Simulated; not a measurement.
# What other settings do to the phonons of Ti2NF2 monolayer, part 2 of 2

Wanted: the effect of changed and faulty phonon settings on Ti2NF2 monolayer.

DFT PBE, scalar-relativistic, plane waves, PAW; PAW set soft_1.

So far, highest frequency on the path or at a solved wavevector (cm⁻¹): step 3 (phonons on a q mesh) 661.

### 4. Test: one atom moved

The change under test: one atom moved. Away from rest the second derivatives are not those of a minimum. Against the base run the input also has no q mesh, a 18×18×1 k mesh and a cap on SCF iterations.

File input.yaml:

```yaml
crystal:
  lattice:
    - [3.060259355, 0.0, 0.0]
    - [-1.5301296775, 2.6502623436, 0.0]
    - [0.0, 0.0, 33.2]
  atoms:
    - { symbol: "N", position: [0.0261415752, 0.0, 0.3012048193] }
    - { symbol: Ti, position: [0.3333333333, 0.6666666667, 0.3333194062] }
    - { symbol: Ti, position: [0.6666666667, 0.3333333333, 0.2690902323] }
    - { symbol: F, position: [0.6666666667, 0.3333333333, 0.3709108709] }
    - { symbol: F, position: [0.3333333333, 0.6666666667, 0.2314987677] }
  periodic: [true, true, false]
kpoints:
  mp_grid: { grid: [18, 18, 1] }
hamiltonian:
  xc: pbe
  pseudopotentials: { kind: paw, paw: { folder: soft_1 } }
scf:
  occupations: { method: methfessel_paxton, width: 0.2 }
  max_iter: 60
output:
  eigenvalues: true
phonons:
  method: dfpt
```

The run is started by

```console
$ dft run input.yaml --threads 4 --pin off --max-ram 16384MiB --backend cpu --events-out ev --progress --plain --runs-dir out
```

Numbers of over 12 decimals in the logs are rounded to 6 here.

Log:

```text
Warning: crystal.symmetry: narrowed to the stabiliser of the run's FFT grids — unitary ops 2 → 1. A phonons.method: dfpt run fills in the rows of the dynamical matrix that it does not solve by its symmetry operations, which is exact only for operations that map its FFT grids onto themselves: filled in by any other, the frequencies could depend on the order in which like atoms are typed, or, by more than the grids' own error, on where the crystal sits among the grids' points. Excluded: 1 operation. The run can therefore solve more perturbations, solve them on more k-points, or both, and cost more. [rest of the remark cut]
Engine: dft, aarch64-unknown-linux-gnu
Pseudopotentials: kind: paw
Pseudopotential: N, paw, valence charge 5, recommended cutoff 420 eV (normal), soft_1/N.paw
Pseudopotential: Ti, paw, valence charge 12, recommended cutoff 420 eV (normal), soft_1/Ti.paw
Pseudopotential: F, paw, valence charge 7, recommended cutoff 420 eV (normal), soft_1/F.paw
Functional definition: PBE
  parameter kappa = 0.804
  parameter beta = 0.066725
  exchange = pbe_x(kappa = kappa, mu = beta*pi^2/3)
  correlation = pbe_c(beta = beta)
Crystal: 5 atoms, lattice volume = 269.268 Å³
Basis set: ecut = 420 eV, 5235 PW (Γ), exchange–correlation on 48×48×450 points (8 copies of the dense FFT grid, shifted against one another)
Bands: 27, of which v1, the nominal top of the filled ones, is band 22 counted from 1 (21 counted from 0)
Symmetry: 2 space group operations
k-points: 164 of 324 (irreducible under 1 space group operation, time reversal used)
Non-local potential: N, projectors of the file, l = 0: 2, l = 1: 2, l = 2: 1
Non-local potential: Ti, projectors of the file, l = 0: 3, l = 1: 2, l = 2: 3, l = 3: 1
Non-local potential: F, projectors of the file, l = 0: 2, l = 1: 2, l = 2: 1
PAW form: soft (Blöchl's): semilocal exchange-correlation on the pseudo side does not see the compensation charge
PAW one-centre angular grid: N, 110 points (default); XC on 64 Gauss nodes
PAW one-centre angular grid: Ti, 590 points (default); XC on 64 Gauss nodes
PAW one-centre angular grid: F, 110 points (default); XC on 64 Gauss nodes
Initial density: superposition of atomic densities (neutral atoms: chi_scale 0, normalization atom)
Initial wavefunctions: pseudopotential atomic-orbital guess
Functional: x = pbe(κ = 0.804, μ = 0.219515), c = pbe(β = 0.066725)
SCF iter   1: F=—  HF=-7011.138177 eV  |F-HF|=—  |Δ(HF+E_count)|=         —  Δρ=6.72e-2  dr2=1.65e1  ethr=3.10e-3  ⟨swp⟩=11.2  Hψ=31187  notcnv=0
preconditioner: auto → LDOS  [metal: Δε(μ)=0.002 eV  Ē_g=9.737 eV  σ=0.200 eV  W_gap=0.01  n_scr=20 (ndim 8)  ℏωp=10.9 eV  f_vac=0.771  D(μ)=1.36/eV (n_scr^D=10)  β→1.0]
SCF iter   2: F=—  HF=-7011.926359 eV  |F-HF|=—  |Δ(HF+E_count)|=   7.88e-1  S|Δr|=    0.00e0  Δρ=9.35e-2  dr2=2.50e1  ethr=3.10e-3  ⟨swp⟩=8.2  Hψ=43713  notcnv=0
automatic band count: the SCF goes on with 32 bands, as 27 were too few: they end inside the smearing window of the response
SCF iter   3: F=—  HF=-7006.907798 eV  |F-HF|=—  |Δ(HF+E_count)|=    5.02e0  S|Δr|=    0.00e0  Δρ=1.43e-2  dr2=2.74e-1  ethr=3.10e-3  ⟨swp⟩=5.3  Hψ=17007  notcnv=0  defer=403
SCF iter   4: F=—  HF=-7006.891876 eV  |F-HF|=—  |Δ(HF+E_count)|=   1.59e-2  S|Δr|=    0.00e0  Δρ=5.69e-3  dr2=9.36e-2  ethr=6.37e-4  ⟨swp⟩=3.3  Hψ=12500  notcnv=0  defer=419
SCF iter   5: F=—  HF=-7006.868669 eV  |F-HF|=—  |Δ(HF+E_count)|=   2.32e-2  S|Δr|=    0.00e0  Δρ=1.66e-3  dr2=1.06e-2  ethr=2.18e-4  ⟨swp⟩=3.2  Hψ=10485  notcnv=0  defer=419
SCF iter   6: F=—  HF=-7006.865928 eV  |F-HF|=—  |Δ(HF+E_count)|=   2.74e-3  S|Δr|=    0.00e0  Δρ=3.55e-4  dr2=3.68e-4  ethr=2.47e-5  ⟨swp⟩=3.3  Hψ=8889  notcnv=0  defer=419
SCF iter   7: F=—  HF=-7006.865975 eV  |F-HF|=—  |Δ(HF+E_count)|=   4.76e-5  S|Δr|=    0.00e0  Δρ=1.04e-4  dr2=1.51e-5  ethr=8.56e-7  ⟨swp⟩=3.3  Hψ=10110  notcnv=0  defer=419
SCF iter   8: F=—  HF=-7006.865977 eV  |F-HF|=—  |Δ(HF+E_count)|=   2.05e-6  S|Δr|=    0.00e0  Δρ=3.69e-5  dr2=4.15e-6  ethr=3.50e-8  ⟨swp⟩=3.8  Hψ=11420  notcnv=0  defer=419
SCF iter   9: F=—  HF=-7006.865971 eV  |F-HF|=—  |Δ(HF+E_count)|=   5.84e-6  S|Δr|=    0.00e0  Δρ=1.50e-5  dr2=7.90e-7  ethr=9.65e-9  ⟨swp⟩=2.1  Hψ=7443  notcnv=0  defer=419
SCF iter  10: F=—  HF=-7006.865971 eV  |F-HF|=—  |Δ(HF+E_count)|=   7.95e-9  S|Δr|=    0.00e0  Δρ=2.05e-6  dr2=5.43e-9  ethr=1.84e-9  ⟨swp⟩=3.3  Hψ=9793  notcnv=0  defer=419
SCF iter  11: F=—  HF=-7006.865971 eV  |F-HF|=—  |Δ(HF+E_count)|=   4.70e-8  S|Δr|=    0.00e0  Δρ=3.84e-7  dr2=3.08e-10  ethr=1.26e-11  ⟨swp⟩=4.1  Hψ=12268  notcnv=0  defer=419
SCF iter  12: F=—  HF=-7006.865971 eV  |F-HF|=—  |Δ(HF+E_count)|=   2.29e-9  S|Δr|=    0.00e0  Δρ=6.88e-8  dr2=1.10e-11  ethr=1.00e-12  ⟨swp⟩=3.4  Hψ=9805  notcnv=0  defer=419
SCF iter  13: F=-7006.865971 eV  HF=-7006.865971 eV  |F-HF|=2.91e-11  |Δ(HF+E_count)|=  4.55e-11  S|Δr|=    0.00e0  Δρ=2.15e-8  dr2=7.90e-13  ethr=1.00e-12  ⟨swp⟩=31.4  Hψ=52058  notcnv=0
SCF 1 converged in 13 iterations: F = -7006.865971 eV  dr2 = 7.90e-13
[...]
DFPT response loops at Γ: preconditioner auto → none (partly filled bands, converged f_vac=0.785); β = 0.50; Broyden in place of MSR1
```

Wall time 8.7 min (4 threads of Arm Neoverse V1, shared host); peak memory 3.9 GiB.

The run was cut off at the time limit after its SCF cycle had converged; no result of it is taken.

The program's message: “Warning: r”

The fault put into the input: an atom off its rest position.

### 5. Test: Methfessel-Paxton smearing 0.05 eV

The change under test: Methfessel-Paxton smearing 0.05 eV. Smearing changes how the states near the Fermi level or the gap screen a displacement. Against the base run the input also has a 2×2×1 q mesh and a 18×18×1 k mesh.

Edit input.yaml of step 4 so:

```diff
@@ -6,3 +6,3 @@
   atoms:
-    - { symbol: "N", position: [0.0261415752, 0.0, 0.3012048193] }
+    - { symbol: "N", position: [0.0, 0.0, 0.3012048193] }
     - { symbol: Ti, position: [0.3333333333, 0.6666666667, 0.3333194062] }
@@ -18,4 +18,3 @@
 scf:
-  occupations: { method: methfessel_paxton, width: 0.2 }
-  max_iter: 60
+  occupations: { method: methfessel_paxton, width: 0.05 }
 output:
@@ -24 +23,10 @@
   method: dfpt
+  qmesh: [2, 2, 1]
+  temperatures: { t_max: 1000, t_step: 50 }
+  qpath:
+    path:
+      - [0.0, 0.0, 0.0]
+      - [0.5, 0.0, 0.0]
+      - [0.33333333, 0.33333333, 0.0]
+      - [0.0, 0.0, 0.0]
+    npoints: 10
```

Log:

```text
Warning: crystal.symmetry: narrowed to the stabiliser of the run's FFT grids — unitary ops 12 → 6. A phonons.method: dfpt run fills in the rows of the dynamical matrix that it does not solve by its symmetry operations, which is exact only for operations that map its FFT grids onto themselves: filled in by any other, the frequencies could depend on the order in which like atoms are typed, or, by more than the grids' own error, on where the crystal sits among the grids' points. Excluded: 6 operations. The run can therefore solve more perturbations, solve them on more k-points, or both, and cost more. [rest of the remark cut]
Engine: dft, aarch64-unknown-linux-gnu
Pseudopotentials: kind: paw
Pseudopotential: N, paw, valence charge 5, recommended cutoff 420 eV (normal), soft_1/N.paw
Pseudopotential: Ti, paw, valence charge 12, recommended cutoff 420 eV (normal), soft_1/Ti.paw
Pseudopotential: F, paw, valence charge 7, recommended cutoff 420 eV (normal), soft_1/F.paw
Functional definition: PBE
  parameter kappa = 0.804
  parameter beta = 0.066725
  exchange = pbe_x(kappa = kappa, mu = beta*pi^2/3)
  correlation = pbe_c(beta = beta)
Crystal: 5 atoms, lattice volume = 269.268 Å³
Basis set: ecut = 420 eV, 5235 PW (Γ), exchange–correlation on 48×48×450 points (8 copies of the dense FFT grid, shifted against one another)
Bands: 27, of which v1, the nominal top of the filled ones, is band 22 counted from 1 (21 counted from 0)
Symmetry: 12 space group operations
k-points: 37 of 324 (irreducible under 6 space group operations, time reversal used)
Non-local potential: N, projectors of the file, l = 0: 2, l = 1: 2, l = 2: 1
Non-local potential: Ti, projectors of the file, l = 0: 3, l = 1: 2, l = 2: 3, l = 3: 1
Non-local potential: F, projectors of the file, l = 0: 2, l = 1: 2, l = 2: 1
PAW form: soft (Blöchl's): semilocal exchange-correlation on the pseudo side does not see the compensation charge
PAW one-centre angular grid: N, 110 points (default); XC on 64 Gauss nodes
PAW one-centre angular grid: Ti, 590 points (default); XC on 64 Gauss nodes
PAW one-centre angular grid: F, 110 points (default); XC on 64 Gauss nodes
Initial density: superposition of atomic densities (neutral atoms: chi_scale 0, normalization atom)
Initial wavefunctions: pseudopotential atomic-orbital guess
Functional: x = pbe(κ = 0.804, μ = 0.219515), c = pbe(β = 0.066725)
SCF iter   1: F=—  HF=-7011.187743 eV  |F-HF|=—  |Δ(HF+E_count)|=         —  Δρ=6.70e-2  dr2=1.64e1  ethr=3.10e-3  ⟨swp⟩=12.4  Hψ=7027  notcnv=0
preconditioner: auto → LDOS  [metal: Δε(μ)=0.013 eV  Ē_g=9.745 eV  σ=0.050 eV  W_gap=0.21  n_scr=20 (ndim 8)  ℏωp=10.9 eV  f_vac=0.771  D(μ)=3.30/eV (n_scr^D=14)  β→1.0]
SCF iter   2: F=—  HF=-7007.704089 eV  |F-HF|=—  |Δ(HF+E_count)|=    3.48e0  S|Δr|=    0.00e0  Δρ=4.66e-2  dr2=3.80e0  ethr=3.10e-3  ⟨swp⟩=5.7  Hψ=3495  notcnv=0  defer=36
SCF iter   3: F=—  HF=-7006.986808 eV  |F-HF|=—  |Δ(HF+E_count)|=   7.17e-1  S|Δr|=    0.00e0  Δρ=1.01e-2  dr2=2.59e-1  ethr=3.10e-3  ⟨swp⟩=3.9  Hψ=2840  notcnv=0  defer=30
SCF iter   4: F=—  HF=-7006.926790 eV  |F-HF|=—  |Δ(HF+E_count)|=   6.00e-2  S|Δr|=    0.00e0  Δρ=2.29e-3  dr2=1.36e-2  ethr=6.02e-4  ⟨swp⟩=3.3  Hψ=2345  notcnv=0  defer=29
SCF iter   5: F=—  HF=-7006.927155 eV  |F-HF|=—  |Δ(HF+E_count)|=   3.65e-4  S|Δr|=    0.00e0  Δρ=4.92e-4  dr2=5.24e-4  ethr=3.16e-5  ⟨swp⟩=2.9  Hψ=2111  notcnv=0  defer=29
SCF iter   6: F=—  HF=-7006.927394 eV  |F-HF|=—  |Δ(HF+E_count)|=   2.39e-4  S|Δr|=    0.00e0  Δρ=1.16e-4  dr2=2.68e-5  ethr=1.22e-6  ⟨swp⟩=3.6  Hψ=2036  notcnv=0  defer=29
SCF iter   7: F=—  HF=-7006.927422 eV  |F-HF|=—  |Δ(HF+E_count)|=   2.77e-5  S|Δr|=    0.00e0  Δρ=4.00e-5  dr2=2.17e-6  ethr=6.24e-8  ⟨swp⟩=3.5  Hψ=2248  notcnv=0  defer=29
SCF iter   8: F=—  HF=-7006.927419 eV  |F-HF|=—  |Δ(HF+E_count)|=   2.88e-6  S|Δr|=    0.00e0  Δρ=9.02e-6  dr2=1.57e-7  ethr=5.04e-9  ⟨swp⟩=3.4  Hψ=2269  notcnv=0  defer=29
SCF iter   9: F=—  HF=-7006.927419 eV  |F-HF|=—  |Δ(HF+E_count)|=   3.41e-7  S|Δr|=    0.00e0  Δρ=1.58e-6  dr2=6.08e-9  ethr=3.64e-10  ⟨swp⟩=3.0  Hψ=2056  notcnv=0  defer=29
SCF iter  10: F=—  HF=-7006.927419 eV  |F-HF|=—  |Δ(HF+E_count)|=   4.46e-8  S|Δr|=    0.00e0  Δρ=4.64e-7  dr2=5.70e-10  ethr=1.41e-11  ⟨swp⟩=3.8  Hψ=2423  notcnv=0  defer=29
SCF iter  11: F=—  HF=-7006.927419 eV  |F-HF|=—  |Δ(HF+E_count)|=   5.27e-9  S|Δr|=    0.00e0  Δρ=1.36e-7  dr2=3.83e-11  ethr=1.33e-12  ⟨swp⟩=3.2  Hψ=2173  notcnv=0  defer=29
SCF iter  12: F=-7006.927419 eV  HF=-7006.927419 eV  |F-HF|=7.46e-11  |Δ(HF+E_count)|=  1.37e-10  S|Δr|=    0.00e0  Δρ=1.75e-8  dr2=7.71e-13  ethr=1.00e-12  ⟨swp⟩=19.1  Hψ=8549  notcnv=0
SCF 1 converged in 12 iterations: F = -7006.927419 eV  dr2 = 7.71e-13
[...]
phonons: the bands overlap, so this run is a metal and interpolates without the dipole-dipole term. If the crystal is really an insulator or semiconductor, its LO-TO splitting is missing
NSCF: frozen V_eff on 37 k-points
NSCF: frozen V_eff on 91 k-points
DFPT response loops at q = (0, 0, 0) (fractional): preconditioner auto → none (partly filled bands, converged f_vac=0.785); β = 0.50; Broyden in place of MSR1
NSCF: frozen V_eff on 182 k-points
DFPT response loops at q = (0, -0.5, 0) (fractional): mixed as the last ones told, above
```

It took 4 min on 4 threads; peak memory 1.9 GiB.

The run was cut off at the time limit after its SCF cycle had converged; no result of it is taken.

The program's message: “Warning: r”

### 6. Summary of results

```yaml
highest_optical_mode_at_the_zone_centre_no_lo_to_term_base: 659 cm⁻¹
lowest_optical_zone_centre_mode_base: 192 cm⁻¹
```

**Reading.** With one atom moved the run was stopped at its time limit after 521 s, which says nothing on the setting. With Methfessel-Paxton smearing 0.05 eV the run was stopped at its time limit after 240 s, which says nothing on the setting. With no gap, or one that is small against the smearing, the frequencies hang on the k mesh and the smearing, most of all near Kohn anomalies. The phonon runs are without spin polarisation, although the cell has an odd electron count. In a sheet or slab the interpolated bending branch near Γ is rough, since the rotational sum rule isn't imposed. A phonon run warned that its eigensolver left some bands unconverged in a pass. The starting cell was built on a prototype and not taken from a measurement. These are harmonic frequencies at zero temperature: anharmonic shifts, linewidths and thermal expansion are left out.

[Logs are printed without paths, hosts, clocks, repeated set-up lines and the standing remarks that a program may print on its own settings, such as how far it seeks lower states.]

[Hosts, paths, dates, database ids (printed as entryN), source tags and the programs' standing remarks are cut or masked in the printed files.]
